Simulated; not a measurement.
# Li2H4Pt (built on the sites of a database entry of Na2H4Pt): phonon inputs changed

Which inputs matter for the phonons of Li2H4Pt (built on the sites of a database entry of Na2H4Pt), and which break the run?

Main program and level: unnamed code; DFT PBEsol, scalar-relativistic, plane waves, PAW.

The structure was built from a prototype and need not be the compound's stable phase.

## Step 1: The structure

Symmetry: I4/mmm, No. 139, tetragonal system. Conventional cell: a = 4.737 Å, b = 4.737 Å, c = 5.710 Å, α = 90.00°, β = 90.00°, γ = 90.00°. Nearest to Li lie 8 H at 2.20 Å. Nearest to H lie 1 Pt at 1.65 Å. Nearest to Pt lie 4 H at 1.65 Å. Farther neighbours are not listed.

Structure file:

```cif
data_structure
_symmetry_space_group_name_H-M 'I4/mmm'
_symmetry_Int_Tables_number 139
_cell_length_a 4.7370
_cell_length_b 4.7370
_cell_length_c 5.7099
_cell_angle_alpha 90.000
_cell_angle_beta 90.000
_cell_angle_gamma 90.000
_cell_volume 128.13
loop_
_atom_site_label
_atom_site_type_symbol
_atom_site_symmetry_multiplicity
_atom_site_Wyckoff_symbol
_atom_site_fract_x
_atom_site_fract_y
_atom_site_fract_z
_atom_site_occupancy
Li1 Li 4 d 0.00000 0.50000 0.25000 1
H1 H 8 h 0.24585 0.24585 0.00000 1
Pt1 Pt 2 a 0.00000 0.00000 0.00000 1
```

## Step 2: Zone-centre response

The cell comes from relaxations at this level that are not shown. The zone centre comes first: it holds the modes that light can see, as far as symmetry allows. The response to a homogeneous field gives the Born charges and the dielectric tensor, and its change with displacement the Raman tensors.

The input, input.yaml:

```yaml
crystal:
  lattice:
    - [-2.3685020354, 2.3685020354, 2.8549408054]
    - [2.3685020354, -2.3685020354, 2.8549408054]
    - [2.3685020354, 2.3685020354, -2.8549408054]
  atoms:
    - { symbol: Li, position: [0.75, 0.25, 0.5] }
    - { symbol: Li, position: [0.25, 0.75, 0.5] }
    - { symbol: H, position: [0.2458503828, 0.2458503828, 0.4917007656] }
    - { symbol: H, position: [0.2458503828, 0.7541496172, 0.0] }
    - { symbol: H, position: [0.7541496172, 0.7541496172, 0.5082992344] }
    - { symbol: H, position: [0.7541496172, 0.2458503828, 0.0] }
    - { symbol: Pt, position: [0.0, 0.0, 0.0] }
kpoints:
  mp_grid: { grid: [8, 8, 8] }
hamiltonian:
  xc: pbesol
scf:
  occupations: { method: fixed }
output:
  eigenvalues: true
phonons:
  method: dfpt
  dielectric: true
  rigid_motions: translations
  raman: true
```

Run with:

```
$ dft run input.yaml --threads 8 --pin off --max-ram 14336MiB --backend cpu --events-out ev --progress --plain --runs-dir out
```

Numbers of over 12 decimals in the logs are rounded to 6 here.

The program printed:

```text
Engine: dft, aarch64-unknown-linux-gnu
Pseudopotentials: kind: paw
Pseudopotential: Li, paw, valence charge 3, recommended cutoff 420 eV (normal), Li.paw
Pseudopotential: H, paw, valence charge 1, recommended cutoff 420 eV (normal), H.paw
Pseudopotential: Pt, paw, valence charge 18, recommended cutoff 420 eV (normal), Pt.paw
Functional definition: PBEsol
  exchange = pbesol_x
  correlation = pbesol_c
Crystal: 7 atoms, lattice volume = 64.063 Å³
Basis set: ecut = 420 eV, 1265 PW (Γ), exchange–correlation on 60×60×60 points (8 copies of the dense FFT grid, shifted against one another)
Bands: 21, of which v1, the nominal top of the filled ones, is band 14 counted from 1 (13 counted from 0)
Symmetry: 16 space group operations
k-points: 260 of 512 (irreducible under 1 space group operation, time reversal used)
Non-local potential: Li, projectors of the file, l = 0: 3, l = 1: 2, l = 2: 1
Non-local potential: H, projectors of the file, l = 0: 2, l = 1: 1
Non-local potential: Pt, projectors of the file, l = 0: 3, l = 1: 2, l = 2: 2, l = 3: 1
PAW form: soft (Blöchl's): semilocal exchange-correlation on the pseudo side does not see the compensation charge
PAW frozen core: Pt, regenerated for the run's functional, and the local potential with it (the file was generated under x = pbe(κ = 0.804, μ = 0.219515), c = pbe(β = 0.066725))
PAW one-centre angular grid: Li, 110 points (default); XC on 64 Gauss nodes
PAW one-centre angular grid: H, 110 points (default); XC on 64 Gauss nodes
PAW one-centre angular grid: Pt, 590 points (default); XC on 64 Gauss nodes
Initial density: superposition of atomic densities (neutral atoms: chi_scale 0, normalization atom), corrected by the library's trained network
Initial wavefunctions: pseudopotential atomic-orbital guess
Functional: x = pbesol(κ = 0.804, μ = 0.123457), c = pbesol(β = 0.046)
SCF iter   1: F=—  HF=-12855.390342 eV  |F-HF|=—  |Δ(HF+E_count)|=         —  Δρ=5.71e-3  dr2=1.32e-2  ethr=1.77e-3  ⟨swp⟩=4.4  Hψ=20561  notcnv=0  defer=1121
preconditioner: auto → none  [insulator: Δε(μ)=1.700 eV  Ē_g=10.548 eV  n_scr=14 (ndim 8)  ℏωp=18.6 eV  f_vac=0.005  ε∞_Penn≈4.1]
SCF iter   2: F=—  HF=-12855.386566 eV  |F-HF|=—  |Δ(HF+E_count)|=   3.78e-3  Δρ=2.28e-3  dr2=2.37e-3  ethr=4.70e-5  ⟨swp⟩=2.1  Hψ=8911  notcnv=0  defer=1299
SCF iter   3: F=—  HF=-12855.386620 eV  |F-HF|=—  |Δ(HF+E_count)|=   5.35e-5  Δρ=1.88e-3  dr2=3.32e-3  ethr=8.47e-6  ⟨swp⟩=2.0  Hψ=8776  notcnv=0  defer=1296
SCF iter   4: F=—  HF=-12855.385845 eV  |F-HF|=—  |Δ(HF+E_count)|=   7.75e-4  Δρ=2.24e-4  dr2=1.14e-5  ethr=8.47e-6  ⟨swp⟩=2.1  Hψ=7382  notcnv=0  defer=1298
SCF iter   5: F=—  HF=-12855.385845 eV  |F-HF|=—  |Δ(HF+E_count)|=   7.20e-7  Δρ=3.01e-5  dr2=2.58e-7  ethr=4.06e-8  ⟨swp⟩=2.9  Hψ=9361  notcnv=0  defer=588
SCF iter   6: F=—  HF=-12855.385846 eV  |F-HF|=—  |Δ(HF+E_count)|=   5.15e-7  Δρ=5.09e-6  dr2=7.06e-9  ethr=9.22e-10  ⟨swp⟩=2.1  Hψ=6820  notcnv=0  defer=588
SCF iter   7: F=—  HF=-12855.385846 eV  |F-HF|=—  |Δ(HF+E_count)|=   8.20e-9  Δρ=5.15e-7  dr2=1.16e-10  ethr=2.52e-11  ⟨swp⟩=2.0  Hψ=7458  notcnv=0  defer=588
SCF iter   8: F=-12855.385846 eV  HF=-12855.385846 eV  |F-HF|=5.46e-12  |Δ(HF+E_count)|=  9.09e-12  Δρ=3.79e-8  dr2=4.36e-13  ethr=1.00e-12  ⟨swp⟩=11.5  Hψ=29688  notcnv=0
SCF 1 converged in 8 iterations: F = -12855.385846 eV  dr2 = 4.36e-13
  greatest PAW one-centre occupation: 1.000 electrons in one spin orbital (limit 2), on the Pt atom at site 6 (counted from 0), in its partial waves of l = 0
NSCF: frozen V_eff on 3 k-points
DFPT response loops at Γ: preconditioner auto → none (the input reference at scf.mixing.eps_inf says where Resta's filter doesn't serve); β = 0.50; Broyden in place of MSR1
── the response to a field inside a basis, on 10×10×10 k-points: an SCF that follows is theirs, and a resumed run solves both again ──
Bands: 15, of which v1, the nominal top of the filled ones, is band 14 counted from 1 (13 counted from 0)
k-points: 99
Initial density: handed on by an earlier stage of this run
Initial wavefunctions: pseudopotential atomic-orbital guess (no wavefunctions were taken with the density)
Eigensolver: Dense (99 Hₖ)
SCF iter   1: F=—  HF=-12855.383501 eV  |F-HF|=—  |Δ(HF+E_count)|=         —  Δρ=2.47e-4  dr2=6.21e-6  ethr=1.00e-1
preconditioner: auto → none  [insulator: Δε(μ)=1.717 eV  Ē_g=6.230 eV  n_scr=14 (ndim 8)  ℏωp=18.6 eV  f_vac=0.004  ε∞_Penn≈9.9]
SCF iter   2: F=—  HF=-12855.383507 eV  |F-HF|=—  |Δ(HF+E_count)|=   5.09e-6  Δρ=1.19e-4  dr2=1.47e-6  ethr=2.22e-8
SCF iter   3: F=—  HF=-12855.383509 eV  |F-HF|=—  |Δ(HF+E_count)|=   2.35e-6  Δρ=4.13e-5  dr2=1.64e-6  ethr=5.24e-9
SCF iter   4: F=—  HF=-12855.383509 eV  |F-HF|=—  |Δ(HF+E_count)|=   3.49e-7  Δρ=7.45e-6  dr2=1.22e-8  ethr=5.24e-9
SCF iter   5: F=-12855.383509 eV  HF=-12855.383509 eV  |F-HF|=7.28e-11  |Δ(HF+E_count)|=   6.54e-9  Δρ=7.07e-7  dr2=9.96e-11  ethr=4.35e-11
SCF 1 converged in 5 iterations: F = -12855.383509 eV  dr2 = 9.96e-11
DFPT response loops at Γ: mixed as the last ones told, above
DFPT response loops at Γ: mixed as the last ones told, above
SCF converged after 8 iterations
Free energy (F): -12855.385846 eV
Harris-Foulkes:  -12855.385846 eV  (|F-HF|=5.46e-12)
Internal energy: -12855.385846 eV  (E = F + TS)
E sigma→0 (E₀):  -12855.385846 eV
Fermi energy:    4.298428 eV
--- Per-component energies (eV) ---
  E_band       = -591.256785
  E_kinetic    = 737.380333
  E_local      = -3157.152523  (includes V_loc(G=0)·N_el)
  E_nonlocal   = 139.889385
  E_hartree    = 1191.886445
  E_xc         = -318.264816
  E_vxc        = -377.734865  (∫ρ·V_xc dr)
  E_paw        = -9357.335826  (= ΣΔE_a)
  E_vpaw       = -317.407544  (= ΣTr[D̂ρ^β])
  E_aug_tail   = -0.004467  (compensation charges beyond the density's cutoff)
  E_ewald      = -2092.071357
  E_core_change = 0.286981  (= ΣΔE_core)
  E_smearing   = -0.000000  (= −TS)
  E_closure    = 0.000000  (closes the sum)
  Σ components = -12855.385846   (vs F -12855.385846, Δ=0.00e0)
--- Band table (eV; the first three rows and the last of 260) ---
  k-point 0: bands = [... 10 lower, 2.7166, 3.2696, 4.0920, 4.0920, 11.3882, 11.9707, 11.9710, 11.9710, ... 3 higher]
  k-point 1: bands = [... 10 lower, 2.7997, 2.8964, 3.9504, 4.2825, 10.1633, 10.7745, 11.4969, 12.5131, ... 3 higher]
  k-point 2: bands = [... 10 lower, 2.7307, 3.0260, 3.5831, 4.1881, 8.8178, 9.2487, 12.1695, 13.2346, ... 3 higher]
  k-point 259: bands = [... 10 lower, 2.2050, 3.3836, 3.3836, 4.1757, 6.4097, 8.6528, 11.7361, 12.9695, ... 3 higher]
--- Phonons (Γ-DFPT): 6 representative perturbations + reference, on 260 of 512 k-points (Σ response iterations 20) ---
  k mesh reduced under 1 symmetry operation, with k and −k counted as one. Each operation leaves every solved perturbation unchanged. A smaller set is not considered because the run solves the response to a homogeneous field
  ASR residual: 2.149e-5 → 0.000e0 eV/Å²; symmetrization residual: 5.580e-7 eV/Å²
  ASR residual per site (eV/Å²): 1.27e-5 1.27e-5 1.00e-5 1.00e-5 1.00e-5 1.00e-5 2.15e-5
  Γ frequencies (cm⁻¹): 0.00 0.00 0.00 230.14 240.90 240.90 263.74 263.74 346.88 357.63 496.48 496.48 793.62 832.77 849.34 894.43 894.43 1790.93 1790.93 2068.61 2081.27
  ε∞ (high-frequency dielectric tensor):
        5.010468     0.000000    -0.000000
        0.000000     5.010468     0.000000
       -0.000000     0.000000     4.916416
  ε⁰ (static dielectric tensor: ions relaxed, cell fixed):
        9.769958     0.000000     0.000000
        0.000000     9.769958     0.000000
        0.000000     0.000000     9.470141
  ε⁰ − ε∞ (ionic part):
        4.759491     0.000000     0.000000
        0.000000     4.759491     0.000000
        0.000000     0.000000     4.553725
  softest optical mode at Γ: 230.14 cm⁻¹; the repairs (sum rule, projections) moved no ω² at Γ by more than (2.71 cm⁻¹)²
  Born effective charges Z* (e; rows j = field, columns β = displacement):
    site 0:
         1.05323    0.00000    0.00000
         0.00000    1.05323   -0.00000
         0.00000   -0.00000    1.02092
    site 1:
         1.05323    0.00000    0.00000
         0.00000    1.05323    0.00000
        -0.00000   -0.00000    1.02092
    site 2:
        -0.32377   -0.43648    0.00000
        -0.43648   -0.32377   -0.00000
         0.00000   -0.00000   -0.03167
    site 3:
        -0.32377    0.43648    0.00000
         0.43648   -0.32377    0.00000
         0.00000   -0.00000   -0.03167
    site 4:
        -0.32377   -0.43648    0.00000
        -0.43648   -0.32377   -0.00000
        -0.00000   -0.00000   -0.03167
    site 5:
        -0.32377    0.43648    0.00000
         0.43648   -0.32377    0.00000
         0.00000   -0.00000   -0.03167
    site 6:
        -0.81137    0.00000   -0.00000
        -0.00000   -0.81137    0.00000
         0.00000    0.00000   -1.91516
  Z* charge neutrality: 4.224e-3 e pre-enforcement
  solved inside a basis spanned on kpoints, on 10×10×10 k-points transformed towards the longest dipole: ε∞ is read to err by 1.4e-2, Z* by 2.1e-2 e (field_mesh: kpoints solves on kpoints); Z* is corrected for what the basis lacks
  Raman tensors (in the event stream and the table raman_tensors.tsv): an entry may err by 1.5e-1 Å², one of the second-order susceptibility by 1.3e-19 pm/V (basis, points and sum rule); their sum over the sites missed zero by 1.776e-15 Å² ahead of its enforcement
  optical modes at Γ without the LO–TO term, one row a degenerate level:
      ω (cm⁻¹)  modes    IR ((D/Å)²/amu)  static Raman (Å⁴/amu)  depolarisation
        230.14      1             7.2266                 0.0000               —
        240.90      2            15.5688                 0.0000               —
        263.74      2             0.0000                 4.5855           0.750
        346.88      1             0.0000                 4.2519           0.750
        357.63      1             0.0000                 0.0000               —
        496.48      2             0.0000               500.6546           0.750
        793.62      1             0.0000                 0.0000               —
        832.77      1             0.2287                 0.0000               —
        849.34      1             0.0000              2136.5735           0.750
        894.43      2             1.0605                 0.0000               —
       1790.93      2            52.3549                 0.0000               —
       2068.61      1             0.0000               646.7271           0.750
       2081.27      1             0.0000              7177.5617           0.012
  optical modes at Γ + LO–TO along q̂ = [1.0000, 0.0000, 0.0000]:
      ω (cm⁻¹)  modes    IR ((D/Å)²/amu)  static Raman (Å⁴/amu)  depolarisation
        230.14      1             7.2266                 0.0000               —
        240.90      1             7.7844                 0.0000               —
        263.74      2             0.0000                 4.5855           0.750
        326.77      1             6.9046                 0.0000               —
        346.88      1             0.0000                 4.2519           0.750
        357.63      1             0.0000                 0.0000               —
        496.48      2             0.0000               500.6546           0.750
        793.62      1             0.0000                 0.0000               —
        832.77      1             0.2287                 0.0000               —
        849.34      1             0.0000              2136.5735           0.750
        894.43      1             0.5302                 0.0000               —
        896.39      1             0.5269                 0.0000               —
       1790.93      1            26.1774                 0.0000               —
       1839.66      1            27.0606                 0.0000               —
       2068.61      1             0.0000               646.7271           0.750
       2081.27      1             0.0000              7177.5617           0.012
  optical modes at Γ + LO–TO along q̂ = [0.0000, 1.0000, 0.0000]:
      ω (cm⁻¹)  modes    IR ((D/Å)²/amu)  static Raman (Å⁴/amu)  depolarisation
        230.14      1             7.2266                 0.0000               —
        240.90      1             7.7844                 0.0000               —
        263.74      2             0.0000                 4.5855           0.750
        326.77      1             6.9046                 0.0000               —
        346.88      1             0.0000                 4.2519           0.750
        357.63      1             0.0000                 0.0000               —
        496.48      2             0.0000               500.6546           0.750
        793.62      1             0.0000                 0.0000               —
        832.77      1             0.2287                 0.0000               —
        849.34      1             0.0000              2136.5735           0.750
        894.43      1             0.5302                 0.0000               —
        896.39      1             0.5269                 0.0000               —
       1790.93      1            26.1774                 0.0000               —
       1839.66      1            27.0606                 0.0000               —
       2068.61      1             0.0000               646.7271           0.750
       2081.27      1             0.0000              7177.5617           0.012
  optical modes at Γ + LO–TO along q̂ = [0.0000, 0.0000, 1.0000]:
      ω (cm⁻¹)  modes    IR ((D/Å)²/amu)  static Raman (Å⁴/amu)  depolarisation
        240.90      2            15.5688                 0.0000               —
        263.74      2             0.0000                 4.5855           0.750
        319.02      1             7.1874                 0.0000               —
        346.88      1             0.0000                 4.2519           0.750
        357.63      1             0.0000                 0.0000               —
        496.48      2             0.0000               500.6546           0.750
        793.62      1             0.0000                 0.0000               —
        833.78      1             0.2680                 0.0000               —
        849.34      1             0.0000              2136.5735           0.750
        894.43      2             1.0605                 0.0000               —
       1790.93      2            52.3549                 0.0000               —
       2068.61      1             0.0000               646.7271           0.750
       2081.27      1             0.0000              7177.5617           0.012
```

Elapsed: 96 s, on 8 threads of Arm Neoverse V2, shared host; peak memory 1.6 GiB.

This step gave:

```yaml
gap_on_the_k_mesh: 1.740 eV
volume_per_atom: 9.152 Å³
sum_rule_residual_before_enforcement: 2.15e-5 eV/Å²
miss_of_the_charge_sum_rule: 0.004224 e
estimated_error_of_the_dielectric_tensor: 0.01425
estimated_error_of_the_born_charges: 0.02119 e
point_group: 4/mmm
highest_optical_mode_at_the_zone_centre_no_lo_to_term: 2081 cm⁻¹
lowest_optical_zone_centre_mode: 230.1 cm⁻¹
mean_high_frequency_dielectric_constant: 4.979
largest_born_charge_third_of_the_trace: -1.179 e
mean_static_dielectric_constant: 9.670
top_of_the_zone_centre_spectrum_with_the_field: 2081 cm⁻¹
```

Without the LO-TO term. Patterns of degenerate modes are one choice out of their space. The modes at Γ (shares of kinetic energy by element, %):

| mode | frequency (cm⁻¹) | symmetry | Li % | H % | Pt % |
| --- | --- | --- | --- | --- | --- |
| 1 | 0.0 | acoustic | 7 | 2 | 92 |
| 2 | 0.0 | acoustic | 7 | 2 | 92 |
| 3 | 0.0 | acoustic | 7 | 2 | 92 |
| 4 | 230.1 | A2u | 93 | 0 | 7 |
| 5 | 240.9 | Eu | 93 | 0 | 7 |
| 6 | 240.9 | Eu | 93 | 0 | 7 |
| 7 | 263.7 | Eg | 99 | 1 | 0 |
| 8 | 263.7 | Eg | 99 | 1 | 0 |
| 9 | 346.9 | B1g | 99 | 1 | 0 |
| 10 | 357.6 | A2g | 0 | 100 | 0 |
| 11 | 496.5 | Eg | 1 | 99 | 0 |
| 12 | 496.5 | Eg | 1 | 99 | 0 |
| 13 | 793.6 | B1u | 0 | 100 | 0 |
| 14 | 832.8 | A2u | 1 | 98 | 1 |
| 15 | 849.3 | B1g | 1 | 99 | 0 |
| 16 | 894.4 | Eu | 1 | 99 | 1 |
| 17 | 894.4 | Eu | 1 | 99 | 1 |
| 18 | 1790.9 | Eu | 0 | 99 | 1 |
| 19 | 1790.9 | Eu | 0 | 99 | 1 |
| 20 | 2068.6 | B2g | 0 | 100 | 0 |
| 21 | 2081.3 | A1g | 0 | 100 | 0 |

Displacements in mode 4 (230.1 cm⁻¹), the largest set to 1:
```
Li1  0.00  0.00  1.00
Li2  0.00  0.00  1.00
H3   0.00  0.00  0.12
H4   0.00  0.00  0.12
H5   0.00  0.00  0.12
H6   0.00  0.00  0.12
Pt7  0.00  0.00 -0.07
```

Displacements in mode 10 (357.6 cm⁻¹), the largest set to 1:
```
Li1  0.00  0.00  0.00
Li2  0.00  0.00  0.00
H3   1.00 -1.00  0.00
H4   1.00  1.00  0.00
H5  -1.00  1.00  0.00
H6  -1.00 -1.00  0.00
Pt7  0.00  0.00  0.00
```

Before it was imposed, the acoustic sum rule was missed by 2.1e-5 eV/Å² and the charge sum rule by 0.0042 e. Small misses are needed for a sound result but don't prove that mesh and cutoff are converged. The lowest optical mode is real, 230 cm⁻¹.

[end of part 1 of 3]

[Logs are printed without paths, hosts, clocks, repeated set-up lines and the standing remarks that a program may print on its own settings, such as how far it seeks lower states.]

[Hosts, paths, dates, database ids (printed as entryN), source tags and the programs' standing remarks are cut or masked in the printed files.]
